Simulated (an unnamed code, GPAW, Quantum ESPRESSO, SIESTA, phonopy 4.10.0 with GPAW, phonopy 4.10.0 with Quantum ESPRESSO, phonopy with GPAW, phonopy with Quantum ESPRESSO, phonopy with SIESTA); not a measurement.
**KAl (Pm-3m): bases and programs for finite displacements**

How far do programs and bases agree on the phonons of KAl (Pm-3m)?

Calculated with Quantum ESPRESSO 7.5; DFT PBEsol, scalar-relativistic, plane waves, PseudoDojo norm-conserving pseudopotentials (first level).

This is a report of a sequence of runs, with most program output left out.

The structure was built from a prototype and need not be the compound's stable phase.

### Step 1. The starting structure

It takes space group Pm-3m (No. 221, cubic). The conventional cell has a = 4.381 Å, b = 4.381 Å, c = 4.381 Å, α = 90.00°, β = 90.00°, γ = 90.00°. Nearest to Al lie 8 K at 3.79 Å. Nearest to K lie 8 Al at 3.79 Å. Farther neighbours are not listed.

As a file:

```cif
data_structure
_symmetry_space_group_name_H-M 'P 1'
_symmetry_Int_Tables_number 1
_cell_length_a 4.3808
_cell_length_b 4.3808
_cell_length_c 4.3808
_cell_angle_alpha 90.000
_cell_angle_beta 90.000
_cell_angle_gamma 90.000
_cell_volume 84.07
loop_
_atom_site_label
_atom_site_type_symbol
_atom_site_fract_x
_atom_site_fract_y
_atom_site_fract_z
_atom_site_occupancy
Al1 Al 0.00000 0.00000 0.00000 1
K2 K 0.50000 0.50000 0.50000 1
```

### Step 2. A first look

A cheap run with smearing and empty bands tells whether the crystal has a gap, which sets the smearing width and the k meshes later on.

This step: DFT PBEsol, scalar-relativistic, plane waves, PAW; PAW set soft_1 (unnamed code).

File input.yaml:

```yaml
crystal:
  lattice:
    - [4.38082218, 0.0, 0.0]
    - [0.0, 4.38082218, 0.0]
    - [0.0, 0.0, 4.38082218]
  atoms:
    - { symbol: Al, position: [0.0, 0.0, 0.0] }
    - { symbol: K, position: [0.5, 0.5, 0.5] }
kpoints:
  mp_grid: { grid: [4, 4, 4] }
hamiltonian:
  xc: pbesol
  pseudopotentials: { kind: paw, paw: { folder: soft_1 }, xc_functional: pbe }
scf:
  occupations: { method: gaussian, width: 0.1 }
output:
  forces: true
  stress: true
  eigenvalues: true
```

On the command line:

```bash
dft run input.yaml --threads 4 --pin off --max-ram 9216MiB --backend cpu --events-out ev --progress --plain --runs-dir out
```

Run time: 0.89 s. Hardware: 4 threads of Arm Neoverse V2, shared host; peak memory 0.27 GiB; 1.5 s of CPU time.

Numbers from this step:

| Item | Value |
| --- | --- |
| pressure | -2.103 GPa |
| volume per atom | 42.04 Å³ |
| gap on the k-mesh | 0 eV |

No gap opens on this mesh, so smearing is kept; the start stands at -2.1 GPa.

### Step 3. The level's own cell, Quantum ESPRESSO PBEsol

A level has its own equilibrium cell, which is sought here; levels that aren't relaxed below take the first one's cell. Plane waves with PseudoDojo NC potentials: the basis doesn't move with the atoms and converges with the cutoff.

This step: DFT PBEsol, scalar-relativistic, plane waves, PseudoDojo norm-conserving pseudopotentials (Quantum ESPRESSO 7.5).

File relax.py:

```python
import os
import numpy as np
from ase.io import read, write
from ase.calculators.espresso import Espresso, EspressoProfile
from ase.constraints import FixSymmetry
from ase.optimize import BFGS
from ase.filters import FrechetCellFilter

def calculator(label):
    return Espresso(profile=EspressoProfile(command='mpirun -n 4 pw.x -nk 4', pseudo_dir=os.path.abspath('pseudo')), directory=label,
                    pseudopotentials={'Al': 'Al.upf', 'K': 'K.upf'}, kpts=(10, 10, 10),
                    input_data=dict(ecutwfc=77.0, ecutrho=308.0, occupations='smearing', smearing='fd', degauss=0.00735, conv_thr=1e-10,
                                    mixing_beta=0.7, electron_maxstep=200, tprnfor=True, tstress=True))

atoms = read('POSCAR')
atoms.set_constraint(FixSymmetry(atoms, symprec=1e-3))
atoms.calc = calculator('relax')
opt = BFGS(FrechetCellFilter(atoms), trajectory='relax.traj')
if not opt.run(fmax=0.002, steps=80):
    raise RuntimeError('relaxation not converged')
print('cell', atoms.cell.cellpar().round(4), 'volume per atom', round(atoms.get_volume() / len(atoms), 4))
```

File POSCAR:

```
Al K 
 1.0000000000000000
     4.3808221800000000    0.0000000000000000    0.0000000000000000
     0.0000000000000000    4.3808221800000000    0.0000000000000000
     0.0000000000000000    0.0000000000000000    4.3808221800000000
 Al  K  
   1   1
Direct
  0.0000000000000000  0.0000000000000000  0.0000000000000000
  0.5000000000000000  0.5000000000000000  0.5000000000000000
```

On the command line:

```bash
python relax.py
```

Step by step:

```csv
step,energy less that of the first step (eV),volume (Å³)
1,0.0000,84.07
2,-0.0137,83.05
3,-0.1363,61.53
4,-0.1511,67.33
5,-0.1524,66.08
6,-0.1524,65.97
```

```csv
"conventional cell, symmetrised",before,after,change
a (Å),4.381,4.041,-7.8 %
b (Å),4.381,4.041,-7.8 %
c (Å),4.381,4.041,-7.8 %
volume (Å³/atom),42.04,32.98,-21.5 %
```

The relaxed structure:

```cif
data_structure
_symmetry_space_group_name_H-M 'P 1'
_symmetry_Int_Tables_number 1
_cell_length_a 4.0406
_cell_length_b 4.0406
_cell_length_c 4.0406
_cell_angle_alpha 90.000
_cell_angle_beta 90.000
_cell_angle_gamma 90.000
_cell_volume 65.97
loop_
_atom_site_label
_atom_site_type_symbol
_atom_site_fract_x
_atom_site_fract_y
_atom_site_fract_z
_atom_site_occupancy
Al1 Al 0.00000 0.00000 0.00000 1
K2 K 0.50000 0.50000 0.50000 1
```

Numbers from this step:

| Property | Result |
| --- | --- |
| volume per atom | 32.98 Å³ |

The cutoff is raised for this step, since the stress converges more slowly than the forces and a low one would shrink the cell.

### Step 4. Forces on displaced supercells, Quantum ESPRESSO PBEsol (own cell)

Moving one atom of a 2×2×2 supercell by 0.01 Å and reading all forces gives a row of force constants; symmetry keeps the number of cells small.

File forces.py:

```python
import os
import numpy as np
from ase.io import read, write
from ase.calculators.espresso import Espresso, EspressoProfile
from glob import glob

def calculator(label):
    return Espresso(profile=EspressoProfile(command='mpirun -n 4 pw.x -nk 4', pseudo_dir=os.path.abspath('pseudo')), directory=label,
                    pseudopotentials={'Al': 'Al.upf', 'K': 'K.upf'}, kpts=(4, 4, 4),
                    input_data=dict(ecutwfc=66.0, ecutrho=264.0, occupations='smearing', smearing='fd', degauss=0.00735, conv_thr=1e-10,
                                    mixing_beta=0.7, electron_maxstep=200, tprnfor=True, tstress=False))

forces = []
for name in sorted(glob('POSCAR-*')):
    atoms = read(name, format='vasp')
    atoms.calc = calculator(name.replace('POSCAR', 'disp'))
    forces.append(atoms.get_forces())
    print(name, 'energy', round(atoms.get_potential_energy(), 6), 'eV  largest force', round(float(abs(forces[-1]).max()), 5), 'eV/A', flush=True)
np.save('forces.npy', np.array(forces))
```

File POSCAR:

```
Al K 
 1.0000000000000000
     4.0406184000000014    0.0000000000000000    0.0000000000000000
     0.0000000000000000    4.0406184000000014    0.0000000000000000
     0.0000000000000000    0.0000000000000000    4.0406184000000014
 Al  K  
   1   1
Direct
  0.0000000000000000  0.0000000000000000  0.0000000000000000
  0.5000000000000000  0.5000000000000000  0.5000000000000000
```

File displace.py:

```python
import phonopy
from phonopy.interface.calculator import read_crystal_structure, write_supercells_with_displacements

cell, info = read_crystal_structure('POSCAR', interface_mode='vasp')
ph = phonopy.Phonopy(cell, supercell_matrix=[2, 2, 2], primitive_matrix='P')
ph.generate_displacements(distance=0.01)
write_supercells_with_displacements('vasp', ph.supercell, ph.supercells_with_displacements)
ph.save('phonopy_disp.yaml')
print(len(ph.supercells_with_displacements), 'displaced supercells of', len(ph.supercell), 'atoms')
```

On the command line:

```bash
python displace.py
python forces.py
```

The largest force components lie between 0.011 and 0.020 eV/Å.

### Step 5. Force constants by phonopy, Quantum ESPRESSO PBEsol (own cell)

Forces over shifts give the constants, symmetry fills in the rest, and the drift of the forces is removed so that the acoustic modes vanish at Γ. Only wavevectors that fit the supercell are exact.

File phonons.py:

```python
import numpy as np
import phonopy

ph = phonopy.load('phonopy_disp.yaml', produce_fc=False, is_nac=False)
f = np.load('forces.npy')
ph.forces = f - f.mean(axis=1, keepdims=True)
ph.produce_force_constants()
ph.symmetrize_force_constants()
ph.run_mesh([2, 2, 2], is_gamma_center=True)
for q, w, x in zip(ph.mesh.qpoints, ph.mesh.weights, ph.mesh.frequencies):
    print('q', np.round(q, 4), 'weight', w, 'THz', np.round(x, 3))
ph.run_mesh([15, 15, 15], is_gamma_center=True)
ph.run_thermal_properties(temperatures=[100, 300], cutoff_frequency=0.05)
for t, F, S, C in zip(*ph.thermal_properties.thermal_properties):
    print(f'T {t:.0f} K  F {F:.3f} kJ/mol  S {S:.3f} J/K/mol  Cv {C:.3f} J/K/mol')
```

On the command line:

```bash
python phonons.py
```

Numbers from this step:

```
share of modes beyond 3i cm⁻¹ on the dense interpolated mesh       : 0.2264
lowest frequency on the path                                       : -100.4 cm⁻¹
highest optical zone-centre mode (no LO-TO term)                   : 167.3 cm⁻¹
lowest optical zone-centre mode                                    : 167.3 cm⁻¹
lowest mode on the q mesh (acoustic ones at the zone centre apart) : -100.4 cm⁻¹
```

No LO-TO term; unit eigenvectors of the mass-weighted matrix. Modes at Γ, with each element's share of the kinetic energy:

```csv
mode,frequency (cm⁻¹),symmetry,Al %,K %
1,0.0,T1u,41,59
2,0.0,T1u,41,59
3,0.0,T1u,41,59
4,167.3,T1u,59,41
5,167.3,T1u,59,41
6,167.3,T1u,59,41
```

Displacements in mode 5 (167.3 cm⁻¹), the largest set to 1:
```
Al1  0.00  0.00  1.00
K2   0.00  0.00 -0.69
```

Frequencies (cm⁻¹) at each irreducible wavevector; negative means imaginary. Frequencies by wavevector:

```csv
q (fractions),star,mode 1,mode 2,mode 3,mode 4,mode 5,mode 6
0 0 0,1,0,0,0,167.3,167.3,167.3
-0.5 0 0,3,-57.91,107.5,107.5,128.1,137.4,137.4
-0.5 -0.5 0,3,-100.4,-100.4,103.6,144.5,154.6,154.6
-0.5 -0.5 -0.5,1,-61.08,-61.08,-61.08,133.3,133.3,133.3
```

Phonopy, no LO-TO term. The phonon branches at the labelled points (cm⁻¹):

```csv
point,branch 1,branch 2,branch 3,branch 4,branch 5,branch 6
Γ,0,0,0,167,167,167
halfway,-12,66,66,144,158,158
X,-58,108,108,128,137,137
halfway,-87,39,106,136,141,152
M,-100,-100,104,144,155,155
halfway,-60,85,86,118,151,158
Γ,0,0,0,167,167,167
halfway,26,26,71,130,146,146
R,-61,-61,-61,133,133,133
halfway,-87,43,91,119,136,153
X,-58,108,108,128,137,137
jump to R,-61,-61,-61,133,133,133
halfway,-85,-85,93,119,146,146
M,-100,-100,104,144,155,155
```

The phonon density of states has structure finer than the step of the table below, so its rows give means over 10 cm⁻¹, whole bins alone (the curve runs from -110 to 182 cm⁻¹). Peaks (cm⁻¹: height): Al -87.5: 0.0243, 35.4: 0.0102, 75.8: 0.0169, 99.7: 0.0188, 127.2: 0.0196, 143.8: 0.0378, 152.9: 0.0449; K 105.2: 0.0356, 127.2: 0.0413, 152.9: 0.0726.

Phonopy on the run's constants, 15x15x15 mesh, Gaussian sigma 2.1 cm-1. Phonon density of states against wavenumber; means over each step; values in 1/cm⁻¹/cell:

```csv
wavenumber (cm⁻¹),Al,K
-100,0.00416,0.00109
-90,0.0176,0.00425
-80,0.0228,0.00517
-70,0.0178,0.00387
-60,0.0168,0.00431
-50,0.00991,0.00330
-40,0.00974,0.00331
-30,0.00463,0.00238
-20,0.00224,0.00183
-10,3.0e-4,3.5e-4
0,4.4e-5,6.3e-5
10,4.2e-4,4.9e-4
20,0.00200,0.00121
30,0.00442,0.00204
40,0.00787,0.00334
50,0.00745,0.00375
60,0.00459,0.00391
70,0.00956,0.00719
80,0.0137,0.00775
90,0.0108,0.0101
100,0.0156,0.0250
110,0.00423,0.0214
120,0.00696,0.0323
130,0.0159,0.0324
140,0.0321,0.0401
150,0.0371,0.0552
160,0.0197,0.0224
170,0.00170,0.00125
```

The thermal lines of the log leave the imaginary modes out and are not taken as results.

The lowest mode on the 2×2×2 mesh, acoustic ones at Γ apart, is imaginary, 100i cm⁻¹.

### Step 6. Relaxing the cell, GPAW LDA

A level has its own equilibrium cell, which is sought here; levels that aren't relaxed below take the first one's cell. Plane waves don't move with the atoms and converge with the cutoff; the PAW setups add fixed atomic parts.

This step: DFT LDA, scalar-relativistic, plane waves, GPAW PAW setups (GPAW 26.7.0).

File relax.py:

```python
import os
import numpy as np
from ase.io import read, write
from gpaw import GPAW, PW, FermiDirac
from ase.constraints import FixSymmetry
from ase.optimize import BFGS
from ase.filters import FrechetCellFilter

def calculator(label):
    return GPAW(mode=PW(650), xc='LDA', kpts={'size': (10, 10, 10), 'gamma': True}, occupations=FermiDirac(0.1),
                convergence={'forces': 1e-4, 'density': 1e-7}, maxiter=200, txt=label + '.txt')

atoms = read('POSCAR')
atoms.set_constraint(FixSymmetry(atoms, symprec=1e-3))
atoms.calc = calculator('relax')
opt = BFGS(FrechetCellFilter(atoms), trajectory='relax.traj')
if not opt.run(fmax=0.002, steps=80):
    raise RuntimeError('relaxation not converged')
print('cell', atoms.cell.cellpar().round(4), 'volume per atom', round(atoms.get_volume() / len(atoms), 4))
```

POSCAR is that of step 4.

On the command line:

```bash
mpirun -n 4 gpaw python relax.py
```

Relaxation path:

```csv
step,energy less that of the first step (eV),volume (Å³)
1,0.0000,65.97
2,-0.0014,65.71
3,-0.0105,62.07
4,-0.0106,62.31
```

```csv
"conventional cell, symmetrised",before,after,change
a (Å),4.041,3.965,-1.9 %
b (Å),4.041,3.965,-1.9 %
c (Å),4.041,3.965,-1.9 %
volume (Å³/atom),32.98,31.16,-5.5 %
```

The relaxed structure:

```xyz
2
Lattice="3.9645 0.0000 0.0000 0.0000 3.9645 0.0000 0.0000 0.0000 3.9645" Properties=species:S:1:pos:R:3 pbc="T T T"
Al    0.0000    0.0000    0.0000
K     1.9823    1.9823    1.9823
```

Numbers from this step:

```yaml
volume_per_atom: 31.16 Å³
```

Its volume is 5.5 % below that of the first level. The cutoff is raised for this step, since the stress converges more slowly than the forces and a low one would shrink the cell.

### Step 7. Forces on displaced supercells, GPAW LDA (own cell)

File forces.py:

```python
import os
import numpy as np
from ase.io import read, write
from gpaw import GPAW, PW, FermiDirac
from glob import glob
from ase.parallel import parprint, world

def calculator(label):
    return GPAW(mode=PW(600), xc='LDA', kpts={'size': (4, 4, 4), 'gamma': True}, occupations=FermiDirac(0.1),
                convergence={'forces': 1e-4, 'density': 1e-7}, maxiter=200, txt=label + '.txt')

forces = []
for name in sorted(glob('POSCAR-*')):
    atoms = read(name, format='vasp')
    atoms.calc = calculator(name.replace('POSCAR', 'disp'))
    forces.append(atoms.get_forces())
    parprint(name, 'energy', round(atoms.get_potential_energy(), 6), 'eV  largest force', round(float(abs(forces[-1]).max()), 5), 'eV/A', flush=True)
if world.rank == 0:
    np.save('forces.npy', np.array(forces))
```

File POSCAR:

```
Al K 
 1.0000000000000000
     3.9645416999999976    0.0000000000000000    0.0000000000000000
     0.0000000000000000    3.9645416999999976    0.0000000000000000
     0.0000000000000000    0.0000000000000000    3.9645416999999976
 Al  K  
   1   1
Direct
  0.0000000000000000  0.0000000000000000  0.0000000000000000
  0.5000000000000000  0.5000000000000000  0.5000000000000000
```

displace.py is that of step 4.

On the command line:

```bash
python displace.py
mpirun -n 4 gpaw python forces.py
```

Worked out from the results:

- net force left over, by displaced cell: 0, 0 eV/Å

The largest force components lie between 0.011 and 0.022 eV/Å.

### Step 8. Force constants by phonopy, GPAW LDA (own cell)

phonons.py is that of step 5.

On the command line:

```bash
python phonons.py
```

Numbers from this step:

```yaml
share_of_modes_beyond_3i_cm_minus1_on_the_dense_interpolated_mesh: 0.2261
lowest_frequency_on_the_path: -101.3 cm⁻¹
highest_optical_zone_centre_mode_no_lo_to_term: 174.6 cm⁻¹
lowest_optical_zone_centre_mode: 174.6 cm⁻¹
lowest_mode_on_the_q_mesh_acoustic_ones_at_the_zone_centre_apart: -101.2 cm⁻¹
```

No LO-TO term; unit eigenvectors of the mass-weighted matrix. Modes at Γ, with each element's share of the kinetic energy:

```csv
mode,frequency (cm⁻¹),symmetry,Al %,K %
1,0.0,T1u,41,59
2,0.0,T1u,41,59
3,0.0,T1u,41,59
4,174.6,T1u,59,41
5,174.6,T1u,59,41
6,174.6,T1u,59,41
```

Frequencies (cm⁻¹) at each irreducible wavevector; negative means imaginary. Frequencies by wavevector:

```csv
q (fractions),star,mode 1,mode 2,mode 3,mode 4,mode 5,mode 6
0 0 0,1,0,0,0,174.6,174.6,174.6
-0.5 0 0,3,-47.65,112.5,112.5,134.2,142.9,142.9
-0.5 -0.5 0,3,-101.2,-101.2,108.8,149.9,160.3,160.3
-0.5 -0.5 -0.5,1,-59.28,-59.28,-59.28,138,138,138
```

Phonopy, no LO-TO term. The phonon branches at the labelled points (cm⁻¹):

```csv
point,branch 1,branch 2,branch 3,branch 4,branch 5,branch 6
Γ,0,0,0,175,175,175
halfway,18,69,69,151,164,164
X,-48,112,112,134,143,143
halfway,-85,45,111,142,146,158
M,-101,-101,109,150,160,160
halfway,-59,89,92,123,158,165
Γ,0,0,0,175,175,175
halfway,32,32,77,135,152,152
R,-59,-59,-59,138,138,138
halfway,-86,47,96,124,142,159
X,-48,112,112,134,143,143
jump to R,-59,-59,-59,138,138,138
halfway,-85,-85,97,124,151,151
M,-101,-101,109,150,160,160
```

The phonon density of states has structure finer than the step of the table below, so its rows give means over 10 cm⁻¹, whole bins alone (the curve runs from -110 to 190 cm⁻¹). Peaks (cm⁻¹: height): Al -85.8: 0.0218, 42.6: 0.0114, 82.2: 0.0154, 104.9: 0.0186, 133.2: 0.0192, 148.3: 0.0363, 159.6: 0.0429; K 110.5: 0.0354, 133.2: 0.0396, 159.6: 0.0671.

Phonopy on the run's constants, 15x15x15 mesh, Gaussian sigma 2.1 cm-1. Table of phonon density of states by wavenumber; means over each step; values in 1/cm⁻¹/cell:

```csv
wavenumber (cm⁻¹),Al,K
-100,0.00433,0.00121
-90,0.0157,0.00407
-80,0.0209,0.00507
-70,0.0170,0.00398
-60,0.0156,0.00420
-50,0.0118,0.00369
-40,0.00824,0.00322
-30,0.00615,0.00254
-20,0.00312,0.00212
-10,0.00164,1.0e-3
0,4.2e-5,5.4e-5
10,2.8e-4,3.3e-4
20,6.4e-4,6.6e-4
30,0.00271,0.00168
40,0.00733,0.00336
50,0.00763,0.00338
60,0.00630,0.00405
70,0.00541,0.00506
80,0.0139,0.00838
90,0.0100,0.00757
100,0.0143,0.0165
110,0.0107,0.0292
120,0.00301,0.0205
130,0.0135,0.0351
140,0.0202,0.0312
150,0.0334,0.0415
160,0.0347,0.0506
170,0.0110,0.00965
180,3.9e-4,2.8e-4
```

The thermal lines of the log leave the imaginary modes out and are not taken as results.

The highest mode goes from 167 cm⁻¹ in the first level to 175 cm⁻¹, in a cell 5.5 % smaller, which alone would push it that way.

### Step 9. The two compared: Quantum ESPRESSO PBEsol PseudoDojo 66 (own cell) and GPAW LDA 600 (own cell)

Modes are matched by rank at each shared wavevector, so modes of unlike symmetry can be paired where their order differs.

Worked out from the results:

| Item | Value |
| --- | --- |
| root-mean-square difference | 5.39 cm⁻¹ |
| largest difference | 10.26 cm⁻¹ |
| root-mean-square difference on the path | 5.9 cm⁻¹ |
| largest difference on the path | 30 cm⁻¹ |

The 12 of 21 modes that differ most. Frequencies side by side:

```csv
q (reciprocal lattice),mode,Quantum ESPRESSO PBEsol PseudoDojo 66 (own cell) (cm⁻¹),GPAW LDA 600 (own cell) (cm⁻¹)
0 0 0,4,167.3,174.6
0 0 0,5,167.3,174.6
0 0 0,6,167.3,174.6
-0.5 0 0,1,-57.91,-47.65
-0.5 0 0,2,107.5,112.5
-0.5 0 0,4,128.1,134.2
-0.5 0 0,5,137.4,142.9
-0.5 0 0,6,137.4,142.9
-0.5 -0.5 0,3,103.6,108.8
-0.5 -0.5 0,4,144.5,149.9
-0.5 -0.5 0,5,154.6,160.3
-0.5 -0.5 0,6,154.6,160.3
```

Lines: Quantum ESPRESSO PBEsol PseudoDojo 66 (own cell). Phonon branches along the path, in cm⁻¹:

(Unchanged from step 5.)

The same for GPAW LDA 600 (own cell):

```csv
point,branch 1,branch 2,branch 3,branch 4,branch 5,branch 6
Γ,0,0,0,175,175,175
X,-48,112,112,134,143,143
M,-101,-101,109,150,160,160
Γ,0,0,0,175,175,175
R,-59,-59,-59,138,138,138
X,-48,112,112,134,143,143
R,-59,-59,-59,138,138,138
M,-101,-101,109,150,160,160
```

Differences on the mesh leave out the acoustic modes at Γ and count each listed wavevector once.

The largest difference on the solved modes is 10.3 cm⁻¹, 6.1 % of the first level's highest frequency, between 58i and 48i cm⁻¹ as paired by rank; along the path, away from Γ and branch by branch, the interpolated bands part by up to 30 cm⁻¹.

(Continued in part 2 of 2.)

[Host names and launcher messages were left out of these logs when they were recorded.]

[Logs are printed without paths, hosts, clocks, repeated set-up lines and the standing remarks that a program may print on its own settings, such as how far it seeks lower states.]

[Hosts, paths, dates, database ids (printed as entryN), source tags and the programs' standing remarks are cut or masked in the printed files.]
